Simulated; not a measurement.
# λ, α²F and ρ(T) of LuH2 (Fm-3m), part 2 of 3

Wanted: the electron–phonon coupling λ, α²F(ω) and the phonon-limited resistivity of LuH2 (Fm-3m), on meshes from cheap to dear.

DFT PBEsol, scalar-relativistic, plane waves, PAW.

So far. Step 2 (Relaxing cell and atoms): The largest force is now zero by symmetry and the largest stress component 0.030 GPa, small enough for phonons. The relaxed cell has a = 4.958 Å (conventional setting).

## Step 3: Phonons by linear response: q 2×2×2, k 6×6×6

Before any scattering is computed, the phonons show whether the structure is a minimum.

input.yaml reads:

```yaml
crystal:
  lattice:
    - [0.0, 2.479226057, 2.479226057]
    - [2.479226057, 0.0, 2.479226057]
    - [2.479226057, 2.479226057, 0.0]
  atoms:
    - { symbol: Lu, position: [0.0, 0.0, 0.0] }
    - { symbol: H, position: [0.25, 0.25, 0.25] }
    - { symbol: H, position: [0.75, 0.75, 0.75] }
kpoints:
  mp_grid: { grid: [6, 6, 6] }
hamiltonian:
  xc: pbesol
scf:
  occupations: { method: methfessel_paxton, width: 0.2 }
output:
  eigenvalues: true
phonons:
  method: dfpt
  qmesh: [2, 2, 2]
  temperatures: { t_max: 1000, t_step: 50 }
  qpath:
    path:
      - [[0.0, 0.0, 0.0], [0.5, 0.0, 0.5], [0.625, 0.25, 0.625]]
      - [[0.375, 0.375, 0.75], [0.0, 0.0, 0.0], [0.5, 0.5, 0.5], [0.5, 0.25, 0.75], [0.5, 0.0, 0.5]]
    npoints: 10
```

Started as:

```console
> dft run input.yaml --threads 4 --pin off --max-ram 10240MiB --backend cpu --events-out ev --progress --plain --runs-dir out
```

Numbers of over 12 decimals in the logs are rounded to 6 here.

What it wrote:

```text
[...]
Crystal: 3 atoms, lattice volume = 30.477 Å³
Basis set: ecut = 420 eV, 609 PW (Γ), exchange–correlation on 48×48×48 points (8 copies of the dense FFT grid, shifted against one another)
Bands: 18, of which v1, the nominal top of the filled ones, is band 14 counted from 1 (13 counted from 0)
Symmetry: 48 space group operations
k-points: 16 of 216
[...]
SCF iter   1: F=—  HF=-14644.952891 eV  |F-HF|=—  |Δ(HF+E_count)|=         —  Δρ=6.98e-3  dr2=9.37e-3  ethr=1.77e-3  ⟨swp⟩=5.3  Hψ=1618  notcnv=0
[...]
SCF iter   8: F=-14644.947733 eV  HF=-14644.947733 eV  |F-HF|=7.28e-12  |Δ(HF+E_count)|=  1.67e-10  S|Δr|=    0.00e0  Δρ=1.83e-7  dr2=3.84e-12  ethr=1.00e-12  ⟨swp⟩=8.8  Hψ=2333  notcnv=0
SCF 1 converged in 8 iterations: F = -14644.947733 eV  dr2 = 3.84e-12
[...]
phonons: the bands overlap, so this run is a metal and interpolates without the dipole-dipole term. If the crystal is really an insulator or semiconductor, its LO-TO splitting is missing
NSCF: frozen V_eff on 16 k-points
WARN: eigensolver did not converge in 3 slots of this pass, the one above among them; of largest residual over every band (k=15): 1 band(s) unlocked (lowest unlocked band 17, counted from 0; max residual 2.08e-4 eV among the unlocked bands, 2.08e-4 eV over every band); of lowest unlocked band (k=9): band 17
[...]
DFPT response loops at q = (0, 0, 0) (fractional): preconditioner auto → Kerker (q_TF=auto, 2.674 Å⁻¹) (partly filled bands, converged f_vac=0.000); β = 1.00, the filter's whole step (`scf.mixing.beta` (0.50) is not read by the response loops under this deck's `scf.mixing.preconditioner`; to damp them name `kerker` or `kerker_dos`, under which they read `scf.mixing.beta`, and type it under 1.00, their step now; both keys bind the ground state too); Broyden in place of MSR1
[...]
SCF converged after 8 iterations
Stability not checked: this state was not tested for a lower state beside it, because cold or Methfessel-Paxton smearing, or corrected tetrahedra, fill the levels in a way that the test cannot read (fill_not_monotonic; see scf.lower_state_search)
Free energy (F): -14644.947733 eV
[...]
Internal energy: -14644.947930 eV  (E = F + TS)
E sigma→0 (E₀):  -14644.947782 eV
Entropy (-TS):   0.000197 eV (0.066 meV/atom)
Fermi energy:    13.928603 eV
[...]
--- Band table (eV; the first three rows and the last of 16) ---
  k-point 0: bands = [... 10 lower, 9.1073, 9.1073, 13.4885, 15.2123, 15.2123, 15.2123, 18.1848, 18.1848]
  k-point 1: bands = [... 10 lower, 9.0857, 9.1080, 11.6111, 15.5211, 15.5211, 17.7989, 17.8770, 17.8770]
  k-point 2: bands = [... 10 lower, 9.0762, 9.1095, 10.2405, 15.5119, 15.5119, 18.5998, 18.5998, 19.1450]
  k-point 15: bands = [... 10 lower, 9.0720, 9.2047, 9.6759, 12.2082, 16.5031, 20.1242, 20.3842, 20.6697]
--- Phonons (Γ-DFPT): 2 representative perturbations + reference (Σ response iterations 7) ---
  ASR residual: 6.047e-5 → 0.000e0 eV/Å²; symmetrization residual: 2.165e-7 eV/Å²
  ASR residual per site (eV/Å²): 3.19e-5 6.05e-5 6.05e-5
  Γ frequencies (cm⁻¹): 0.00 0.00 0.00 982.70 982.70 982.70 1212.35 1212.35 1212.35
--- Phonons (arbitrary-q DFPT): 3 irreducible q on the 2×2×2 mesh ---
  q = [0.0000, 0.0000, 0.0000] (star 1, of the zone-centre solve; hermiticity 6.12e-8, symmetrization 3.43e-12): -0.00 -0.00 -0.00 982.70 982.70 982.70 1212.35 1212.35 1212.35
  q = [0.0000, 0.0000, -0.5000] (star 4, 2 solved perturbations on 68 of 216 k-point pairs; hermiticity 2.21e-6, symmetrization 1.10e-6): 87.02 87.02 129.55 1021.06 1021.06 1044.22 1139.53 1139.53 1145.20
  q = [0.0000, -0.5000, -0.5000] (star 3, 4 solved perturbations in 152 linear systems a pass and spin channel, the states on 46 of 216 k-point pairs; hermiticity 1.47e-8, symmetrization 6.61e-10): 117.73 117.73 160.84 1036.74 1081.52 1081.52 1118.62 1118.62 1181.49
  sum rule: each row above includes the acoustic sum rule's correction from the zone centre's row sums; it moved no ω² by more than (4.04 cm⁻¹)²
  mesh force constants: q→R imaginary residual 1.38e-17; ASR residual 6.047e-5 → 0.000e0 eV/Å²; symmetrization residual 5.329e-15 eV/Å²
  interpolated dispersion: 62 rows × 9 modes
  density of states and harmonic sums: on the 22×22×22 q-mesh, interpolated from the force constants of a 2×2×2 supercell (no non-analytic term)
  largest difference from the sums on the solved wave vectors: F 7.25e-2 eV, S 1.05e-4 and C_V 3.22e-5 eV/K
  zero-point energy: 0.427194 eV/cell   skipped modes (ω ≤ 0): 3   left out of the sums: 3.13e-5 of the cell's modes: C_V's classical limit lies that fraction below 3 k_B per atom; for a crystal, a wire or a layer, F and S can be off by more, and a phonons.interpolated_qmesh denser along its periods is the remedy for the sampling
```

The job ended after 12 s (4 threads of Arm Neoverse N1, shared host; peak memory 0.49 GiB).

This step gave:

```yaml
zero_point_energy: 0.4272 eV/cell
share_of_imaginary_modes_in_the_plain_interpolation_between_solved_wavevectors: 0
highest_frequency_solved_or_plainly_interpolated: 1212 cm⁻¹
debye_temperature_second_moment: 1665 K
```

Solved on the 2×2×2 mesh alone; all other wavevectors are interpolated. The phonon branches at the labelled points (cm⁻¹):

```csv
point,branch 1,branch 2,branch 3,branch 4,branch 5,branch 6,branch 7,branch 8,branch 9
Γ,0,0,0,983,983,983,1212,1212,1212
halfway,85,85,118,1026,1026,1080,1122,1161,1161
X,118,118,161,1037,1082,1082,1119,1119,1182
halfway,116,119,157,1038,1079,1081,1117,1118,1176
U,112,123,145,1041,1075,1081,1112,1116,1162
jump to K,112,123,145,1041,1075,1081,1112,1116,1162
halfway,78,88,114,1020,1048,1054,1131,1140,1161
Γ,0,0,0,983,983,983,1212,1212,1212
halfway,66,66,104,1019,1019,1026,1162,1162,1168
L,87,87,130,1021,1021,1044,1140,1140,1145
halfway,101,115,132,1045,1050,1066,1118,1134,1137
W,111,136,136,1050,1056,1095,1095,1142,1148
halfway,115,122,153,1040,1072,1084,1110,1125,1170
X,118,118,161,1037,1082,1082,1119,1119,1182
```

The phonon branches as a text plot (rows in cm⁻¹):

```
   1187 |******     ******       ************                ****
   1137 |    *********************          *********************
   1086 |      *****************                      ***********
   1036 |   ************************       **********************
    985 |****                    ***********
    935 |
    884 |
    834 |
    783 |
    732 |
    682 |
    631 |
    581 |
    530 |
    480 |
    429 |
    379 |
    328 |
    278 |
    227 |
    177 |         *******                                     ***
    126 |      ******************           *********************
     76 |  ******            ********     *************
     25 |***                        *******
         Γ           X  U|K            Γ         L        W     X
```

Lowest modes at the softest wavevector of the mesh. Modes at q = (0.500, 0.000, 0.000), with each element's share of the kinetic energy:

| mode | frequency (cm⁻¹) | Lu % | H % |
| --- | --- | --- | --- |
| 1 | 87.0 | 100 | 0 |
| 2 | 87.0 | 100 | 0 |
| 3 | 129.5 | 100 | 0 |
| 4 | 1021.1 | 0 | 100 |
| 5 | 1021.1 | 0 | 100 |
| 6 | 1044.2 | 0 | 100 |

Displacements in mode 1 (87.0 cm⁻¹), the largest set to 1, in the home cell:
```
Lu1  0.39  1.00 -0.61
H2   0.24  0.61 -0.37
H3  -0.24 -0.61  0.37
```

Displacements in mode 6 (1044.2 cm⁻¹), the largest set to 1, in the home cell:
```
Lu1  0.00  0.00  0.00
H2   1.00 -1.00 -1.00
H3  -1.00  1.00  1.00
```

Among the solved wavevectors the lowest mode, translations apart, is 87 cm⁻¹, so these are real on this k mesh.

## Step 4: Electron–phonon run: q 2×2×2, k 6×6×6, scattering 8×8×8

A first run on coarse meshes.

Edit input.yaml of step 3 so:

```diff
@@ -26 +26,6 @@
     npoints: 10
+  electrical_resistivity:
+    mesh: [8, 8, 8]
+    temperatures: [20.0, 50.0, 77.0, 100.0, 150.0, 200.0, 300.0, 400.0, 600.0, 800.0]
+  superconductivity: { mesh: [8, 8, 8], eliashberg_equations: false }
+  electron_occupations: "off"
```

What it wrote:

```text
[...]
Crystal: 3 atoms, lattice volume = 30.477 Å³
Basis set: ecut = 420 eV, 609 PW (Γ), exchange–correlation on 48×48×48 points (8 copies of the dense FFT grid, shifted against one another)
Bands: 18, of which v1, the nominal top of the filled ones, is band 14 counted from 1 (13 counted from 0)
Symmetry: 48 space group operations
k-points: 16 of 216
[...]
SCF iter   1: F=—  HF=-14644.952891 eV  |F-HF|=—  |Δ(HF+E_count)|=         —  Δρ=6.98e-3  dr2=9.37e-3  ethr=1.77e-3  ⟨swp⟩=5.3  Hψ=1618  notcnv=0
[...]
SCF iter   8: F=-14644.947733 eV  HF=-14644.947733 eV  |F-HF|=7.28e-12  |Δ(HF+E_count)|=  1.67e-10  S|Δr|=    0.00e0  Δρ=1.83e-7  dr2=3.84e-12  ethr=1.00e-12  ⟨swp⟩=8.8  Hψ=2333  notcnv=0
SCF 1 converged in 8 iterations: F = -14644.947733 eV  dr2 = 3.84e-12
[...]
SCF iter   1: F=—  HF=-14644.952891 eV  |F-HF|=—  |Δ(HF+E_count)|=         —  Δρ=6.98e-3  dr2=9.37e-3  ethr=1.77e-3  ⟨swp⟩=5.3  Hψ=1618  notcnv=0
[...]
SCF iter   8: F=-14644.947733 eV  HF=-14644.947733 eV  |F-HF|=3.64e-12  |Δ(HF+E_count)|=  1.67e-10  S|Δr|=    0.00e0  Δρ=1.83e-7  dr2=3.82e-12  ethr=1.00e-12  ⟨swp⟩=3.8  Hψ=1421  notcnv=0
SCF 2 converged in 8 iterations: F = -14644.947733 eV  dr2 = 3.82e-12
[...]
SCF converged after 8 iterations
[...]
Free energy (F): -14644.947733 eV
[...]
Internal energy: -14644.947930 eV  (E = F + TS)
E sigma→0 (E₀):  -14644.947782 eV
Entropy (-TS):   0.000197 eV (0.066 meV/atom)
Fermi energy:    13.928603 eV
[...]
--- Band table (eV; the first three rows and the last of 16) ---
  k-point 0: bands = [... 10 lower, 9.1073, 9.1073, 13.4885, 15.2123, 15.2123, 15.2123, 18.1848, 18.1848]
  k-point 1: bands = [... 10 lower, 9.0857, 9.1080, 11.6111, 15.5211, 15.5211, 17.7989, 17.8770, 17.8770]
  k-point 2: bands = [... 10 lower, 9.0762, 9.1095, 10.2405, 15.5119, 15.5119, 18.5998, 18.5998, 19.1450]
  k-point 15: bands = [... 10 lower, 9.0720, 9.2047, 9.6759, 12.2082, 16.5031, 20.1242, 20.3842, 20.6697]
[...]
ASR residual: 6.026e-5 → 0.000e0 eV/Å²; symmetrization residual: 1.444e-8 eV/Å²
  ASR residual per site (eV/Å²): 3.22e-5 6.03e-5 6.03e-5
  Γ frequencies (cm⁻¹): 0.00 0.00 0.00 982.70 982.70 982.70 1212.35 1212.35 1212.35
--- Phonons (arbitrary-q DFPT): 3 irreducible q on the 2×2×2 mesh ---
[...]
interpolated dispersion: 62 rows × 9 modes
[...]
--- Electrical resistivity: potentials and phonons of a 2×2×2 supercell ---
  scattering by harmonic phonons alone, with no dipole-dipole term; scattering by other electrons, impurities, surfaces and spin disorder is left out, and so is spin–orbit coupling
  the resistivity is that of a variational response, whose dependence on the energy is improved iteratively
  at the Fermi level of each mesh (of a tensor a third of its trace):
           mesh   spin    states/(eV spin)  plasma energy (eV)         λ      λ_tr    ħω_log (meV)
          8×8×8                     0.2908              5.0594    0.2546    0.3247          25.911
          4×4×4                     0.3270              5.3757    0.2793    0.3606          27.282
  resistivity on the deck's mesh, µΩ·cm:
     T (K)       trace/3  mesh converged            xx            yy            zz    lowest order   relaxation time
     20.00     6.1556e-3              no     6.1556e-3     6.1556e-3     6.1556e-3       1.4874e-2         7.6300e-3
     50.00     5.3981e-1              no     5.3981e-1     5.3981e-1     5.3981e-1       7.7185e-1         5.0668e-1
     77.00      1.7090e0              no      1.7090e0      1.7090e0      1.7090e0        1.9574e0          1.4634e0
    100.00      2.7660e0              no      2.7660e0      2.7660e0      2.7660e0        2.9865e0          2.3130e0
    150.00      4.9058e0              no      4.9058e0      4.9058e0      4.9058e0        5.1359e0          4.0544e0
    200.00      6.9417e0              no      6.9417e0      6.9417e0      6.9417e0        7.2395e0          5.7269e0
    300.00      1.1176e1              no      1.1176e1      1.1176e1      1.1176e1        1.1703e1          9.2372e0
    400.00      1.5830e1              no      1.5830e1      1.5830e1      1.5830e1        1.6639e1          1.3134e1
    600.00      2.5855e1             yes      2.5855e1      2.5855e1      2.5855e1        2.7213e1          2.1597e1
    800.00      3.6095e1             yes      3.6095e1      3.6095e1      3.6095e1        3.7993e1          3.0278e1
  mean free path at 20 K (of a tensor a third of its trace): 25466 nm by what each carries, 22544 by the Fermi surface alone
[...]
the resistivity times a path that all electrons share, by the Fermi surface of the deck's mesh alone (a third of the trace): 1.388e-15 Ω·m²
  not converged in the mesh (λ; λ_tr; the resistivity at 20 K by 15.71 %; the resistivity at 50 K by 5.44 %; the resistivity at 77 K by 4.85 %; the resistivity at 100 K by 4.50 %; the resistivity at 150 K by 4.12 %; the resistivity at 200 K by 3.93 %; the resistivity at 300 K by 3.50 %; the resistivity at 400 K by 2.93 %): between neighbouring meshes, the two finest first, λ moves by 9.72 %, λ_tr by 11.04 % and the resistivity by up to 15.71 %; an estimate, no bound, puts it up to 1.1e-7 % above the Boltzmann equation's exact value after up to 5 iterations (at most 30 are made, fewer where the estimate is under 1.0e-6 % of each spin channel's own resistivity)
  vibrations of 8 cells: unjudged by the run; compare a larger repeat
  the changes of the potential over all sites missed a rigid shift's by 0.00 % (the site terms' by 0.10 %)
  between the force constants' wavevectors the phonons are obtained by Fourier interpolation alone: phonons.electron_occupations is off
--- Superconductivity: potentials and phonons of a 2×2×2 supercell ---
  pairing by harmonic phonons, in the closed forms alone; spin fluctuations are left out, and so is spin–orbit coupling
           mesh         λ    ħω_log (meV)  μ* declared at (meV)
          8×8×8    0.2546          25.911               71.327
          4×4×4    0.2793          27.282               73.757
  λ by the species' shares of the modes' patterns: Lu 0.1881, H 0.0665
  transition temperature on the deck's mesh (K), isotropic and anisotropic, restricted to the Fermi surface (FSR) and over the full bandwidth (FBW), and the last with the density of states resolved in a narrower window:
        μ*   McMillan   Allen–Dynes      iso. FSR      iso. FBW    aniso. FSR    aniso. FBW  narrow window
      0.08      0.079         0.080             -             -             -             -              -
      0.10      0.021         0.021             -             -             -             -              -
      0.12      0.003         0.003             -             -             -             -              -
      0.13      0.001         0.001             -             -             -             -              -
      0.14      0.000         0.000             -             -             -             -              -
      0.16      0.000         0.000             -             -             -             -              -
      0.20      0.000         0.000             -             -             -             -              -
  not judged without the Eliashberg equations: between neighbouring meshes, the two finest first, λ moves by 9.72 %
  vibrations of 8 cells: unjudged by the run; compare a larger repeat
[...]
```

Run time: 20 s. Hardware: 4 threads; peak memory 0.5 GiB; 71 s of CPU time.

Numbers from this step:

- resistivity at 300 K: 11.18 μΩ cm
- coupling constant λ: 0.2546
- density of states at the Fermi level: 0.2908 states/eV a spin and cell
- log mean phonon energy ħω_log: 25.91 meV
- transport coupling constant λ_tr: 0.3247, 0.3247, 0.3247 (xx, yy, zz)
- Drude plasma energy: 5.059, 5.059, 5.059 eV (xx, yy, zz)
- resistivity times mean free path: 13.88, 13.88, 13.88 × 10⁻¹⁶ Ω m² (xx, yy, zz)
- second-moment phonon energy ħω₂: 71.33 meV

Resistivity, by row:

```
T (K)  ρ_xx (μΩ cm)      ρ_yy      ρ_zz  ρ by Ziman's lowest order, mean  ρ by relaxation times, mean  within 2 % of the coarser mesh
   20      0.006156  0.006156  0.006156                          0.01487                      0.00763                              no
   50        0.5398    0.5398    0.5398                           0.7718                       0.5067                              no
   77         1.709     1.709     1.709                            1.957                        1.463                              no
  100         2.766     2.766     2.766                            2.987                        2.313                              no
  150         4.906     4.906     4.906                            5.136                        4.054                              no
  200         6.942     6.942     6.942                             7.24                        5.727                              no
  300         11.18     11.18     11.18                             11.7                        9.237                              no
  400         15.83     15.83     15.83                            16.64                        13.13                              no
  600         25.85     25.85     25.85                            27.21                         21.6                             yes
  800         36.09     36.09     36.09                            37.99                        30.28                             yes
```

Some states were left unconverged by the eigensolver. By its own test the run is not converged in the mesh. λ = 0.255 and 11.2 μΩ cm at 300 K. By the run's own test λ moves by 10 % between its two finest scattering meshes.

## Step 5: Resistivity: q 2×2×2, k 8×8×8, scattering 12×12×12

The next rung changes the k mesh of the density and its response; the scattering mesh, which samples the Fermi surface.

Edit input.yaml of step 4 so:

```diff
@@ -10,3 +10,3 @@
 kpoints:
-  mp_grid: { grid: [6, 6, 6] }
+  mp_grid: { grid: [8, 8, 8] }
 hamiltonian:
@@ -27,5 +27,4 @@
   electrical_resistivity:
-    mesh: [8, 8, 8]
+    mesh: [12, 12, 12]
     temperatures: [20.0, 50.0, 77.0, 100.0, 150.0, 200.0, 300.0, 400.0, 600.0, 800.0]
-  superconductivity: { mesh: [8, 8, 8], eliashberg_equations: false }
-  electron_occupations: "off"
+  superconductivity: { mesh: [12, 12, 12] }
```

What it wrote:

```text
[...]
Crystal: 3 atoms, lattice volume = 30.477 Å³
Basis set: ecut = 420 eV, 609 PW (Γ), exchange–correlation on 48×48×48 points (8 copies of the dense FFT grid, shifted against one another)
Bands: 18, of which v1, the nominal top of the filled ones, is band 14 counted from 1 (13 counted from 0)
Symmetry: 48 space group operations
k-points: 29 of 512
[...]
not converged in the mesh (λ): between neighbouring meshes, the two finest first, λ moves by 2.18 % and 16.08 % and the anisotropic transition temperature over the full bandwidth at μ* = 0.13 by nothing (neither mesh has one) and nothing (neither mesh has one); converged means that the two finest part by at most 2.00 % and 5.00 %
  vibrations of 8 cells: unjudged by the run; compare a larger repeat
[...]
[key lines of the parts left out:]
SCF converged after 8 iterations
Free energy (F): -14644.942017 eV
Fermi energy:    13.814046 eV
```

Elapsed: 39 s, on 4 threads; peak memory 0.56 GiB.

Numbers from this step:

- zero point energy: 0.4246 eV/cell
- highest frequency, solved or plainly interpolated: 1183 cm⁻¹
- Debye temperature (second moment): 1656 K
- resistivity at 300 K: 11.36 μΩ cm
- coupling constant λ: 0.258
- density of states at the Fermi level: 0.2893 states/eV a spin and cell
- log mean phonon energy ħω_log: 24.98 meV
- transport coupling constant λ_tr: 0.3336, 0.3336, 0.3336 (xx, yy, zz)
- Drude plasma energy: 5.111, 5.111, 5.111 eV (xx, yy, zz)
- resistivity times mean free path: 13.76, 13.76, 13.76 × 10⁻¹⁶ Ω m² (xx, yy, zz)
- second-moment phonon energy ħω₂: 70.34 meV

Some states were left unconverged by the eigensolver. By its own test the run is not converged in the mesh. λ = 0.258 and 11.4 μΩ cm at 300 K, against 0.255 and 11.2 in the run with q 2×2×2, k 6×6×6, scattering 8×8×8 (+1.3 % and +1.6 %).

(Part 2 of 3 ends here.)

[Logs are printed without paths, hosts, clocks, repeated set-up lines and the standing remarks that a program may print on its own settings, such as how far it seeks lower states.]

[Hosts, paths, dates, database ids (printed as entryN), source tags and the programs' standing remarks are cut or masked in the printed files.]
